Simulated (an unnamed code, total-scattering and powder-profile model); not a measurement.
## What does this PDF say?

The sample is crystalline Na2IF. G(r) = 4πr[ρ(r) − ρ₀] is calculated in real space: each pair gives a Gaussian of variance (Ui + Uj)(1 − δ₂/r² + Qbroad²r²) and weight bi bj/⟨b⟩², damped by exp(−(Qdamp r)²/2) and cut at Qmax. Settings: neutron weights, Uiso I 0.0027, Na 0.0042, F 0.0044 Å², Qmax 35 Å⁻¹, Qdamp 0.01 Å⁻¹, Qbroad 0.01 Å⁻¹, δ₂ 2.5 Å², r up to 15.0 Å.

```json
{"r (Å)": "0.90", "G (Å⁻²)": "-0.49"}
{"r (Å)": "1.10", "G (Å⁻²)": "-0.58"}
{"r (Å)": "1.20", "G (Å⁻²)": "-0.67"}
{"r (Å)": "1.40", "G (Å⁻²)": "-0.78"}
{"r (Å)": "1.50", "G (Å⁻²)": "-0.80"}
{"r (Å)": "1.70", "G (Å⁻²)": "-0.92"}
{"r (Å)": "1.80", "G (Å⁻²)": "-0.97"}
{"r (Å)": "2.00", "G (Å⁻²)": "-1.06"}
{"r (Å)": "2.20", "G (Å⁻²)": "-1.15"}
{"r (Å)": "2.30", "G (Å⁻²)": "-1.29"}
{"r (Å)": "2.50", "G (Å⁻²)": "-0.04"}
{"r (Å)": "2.60", "G (Å⁻²)": "4.17"}
{"r (Å)": "2.80", "G (Å⁻²)": "-1.17"}
{"r (Å)": "3.00", "G (Å⁻²)": "-0.28"}
{"r (Å)": "3.10", "G (Å⁻²)": "3.14"}
{"r (Å)": "3.30", "G (Å⁻²)": "-0.79"}
{"r (Å)": "3.40", "G (Å⁻²)": "-0.47"}
{"r (Å)": "3.60", "G (Å⁻²)": "-1.88"}
{"r (Å)": "3.70", "G (Å⁻²)": "-2.04"}
{"r (Å)": "3.90", "G (Å⁻²)": "1.08"}
{"r (Å)": "4.10", "G (Å⁻²)": "7.00"}
{"r (Å)": "4.20", "G (Å⁻²)": "-0.98"}
{"r (Å)": "4.40", "G (Å⁻²)": "-2.09"}
{"r (Å)": "4.50", "G (Å⁻²)": "-1.44"}
{"r (Å)": "4.70", "G (Å⁻²)": "-0.48"}
{"r (Å)": "4.80", "G (Å⁻²)": "1.03"}
{"r (Å)": "5.00", "G (Å⁻²)": "-0.99"}
{"r (Å)": "5.20", "G (Å⁻²)": "-0.92"}
{"r (Å)": "5.30", "G (Å⁻²)": "-1.41"}
{"r (Å)": "5.50", "G (Å⁻²)": "-2.48"}
{"r (Å)": "5.60", "G (Å⁻²)": "-1.37"}
{"r (Å)": "5.80", "G (Å⁻²)": "-1.29"}
{"r (Å)": "6.00", "G (Å⁻²)": "0.31"}
{"r (Å)": "6.10", "G (Å⁻²)": "1.53"}
{"r (Å)": "6.30", "G (Å⁻²)": "1.42"}
{"r (Å)": "6.40", "G (Å⁻²)": "0.50"}
{"r (Å)": "6.60", "G (Å⁻²)": "1.27"}
{"r (Å)": "6.70", "G (Å⁻²)": "1.36"}
{"r (Å)": "6.90", "G (Å⁻²)": "5.32"}
{"r (Å)": "7.10", "G (Å⁻²)": "1.73"}
{"r (Å)": "7.20", "G (Å⁻²)": "-3.26"}
{"r (Å)": "7.40", "G (Å⁻²)": "-2.87"}
{"r (Å)": "7.50", "G (Å⁻²)": "-3.29"}
{"r (Å)": "7.70", "G (Å⁻²)": "-4.15"}
{"r (Å)": "7.90", "G (Å⁻²)": "-3.15"}
{"r (Å)": "8.00", "G (Å⁻²)": "1.38"}
{"r (Å)": "8.20", "G (Å⁻²)": "0.23"}
{"r (Å)": "8.30", "G (Å⁻²)": "-0.15"}
{"r (Å)": "8.50", "G (Å⁻²)": "-0.62"}
{"r (Å)": "8.60", "G (Å⁻²)": "-0.08"}
{"r (Å)": "8.80", "G (Å⁻²)": "0.00"}
{"r (Å)": "9.00", "G (Å⁻²)": "8.63"}
{"r (Å)": "9.10", "G (Å⁻²)": "4.68"}
{"r (Å)": "9.30", "G (Å⁻²)": "-0.91"}
{"r (Å)": "9.40", "G (Å⁻²)": "-2.03"}
{"r (Å)": "9.60", "G (Å⁻²)": "-1.82"}
{"r (Å)": "9.70", "G (Å⁻²)": "-1.39"}
{"r (Å)": "9.90", "G (Å⁻²)": "1.57"}
{"r (Å)": "10.10", "G (Å⁻²)": "-3.06"}
{"r (Å)": "10.20", "G (Å⁻²)": "-2.04"}
{"r (Å)": "10.40", "G (Å⁻²)": "-2.12"}
{"r (Å)": "10.50", "G (Å⁻²)": "-1.26"}
{"r (Å)": "10.70", "G (Å⁻²)": "13.41"}
{"r (Å)": "10.90", "G (Å⁻²)": "-4.65"}
{"r (Å)": "11.00", "G (Å⁻²)": "-5.27"}
{"r (Å)": "11.20", "G (Å⁻²)": "-5.62"}
{"r (Å)": "11.30", "G (Å⁻²)": "-3.19"}
{"r (Å)": "11.50", "G (Å⁻²)": "1.76"}
{"r (Å)": "11.60", "G (Å⁻²)": "0.34"}
{"r (Å)": "11.80", "G (Å⁻²)": "-2.77"}
```

**Question.** Assign the peaks at low r and give the coordination.

| maximum (Å) | G (Å⁻²) | heaviest pairs near it |
| --- | --- | --- |
| 2.63 | 4.6 | Na–F 2.630 Å, 3 per Na on average |
| 3.11 | 3.2 | I–Na 3.115 Å, 6 per I on average |
| 4.03 | 11.1 | I–F 4.036 Å, 6 per I on average; F–F 4.029 Å, 6 per F on average; I–I 4.029 Å, 6 per I on average |

Weights bi bj/⟨b⟩² an atom pair: I–I 1.35, I–Na 0.93, I–F 1.44, Na–Na 0.64, Na–F 0.99, F–F 1.55.

Some elements scatter nearly alike (I and F), so their split among the neighbours comes from the model, not from G(r).

Below the shortest distance G follows −4πρ₀r with ρ₀ = 0.0431 Å⁻³, a slope of -0.542 Å⁻³. The cut at Qmax adds ripples of period 2π/Qmax = 0.18 Å.

The structure:

Space group R-3m (no. 166), a = 4.0294 Å, c = 19.7881 Å.

| site | atom | x | y | z |
| --- | --- | --- | --- | --- |
| 3a | I | 0 | 0 | 0 |
| 6c | Na | 0 | 0 | 0.7714 |
| 3b | F | 2/3 | 1/3 | 5/6 |

The structure is made up (other elements in a known structure type) and was relaxed with DFT (PBE) in that symmetry; it need not be stable.

Run time: 20 s on 4 threads of Arm Neoverse V1, shared host (unnamed code, cell relaxation, PBE, Na2IF, 4 atoms, k-mesh 8×8×8, cutoff 420 eV).

[Logs are printed without paths, hosts, clocks, repeated set-up lines and the standing remarks that a program may print on its own settings, such as how far it seeks lower states.]

[A formula made up here can match a known compound.]
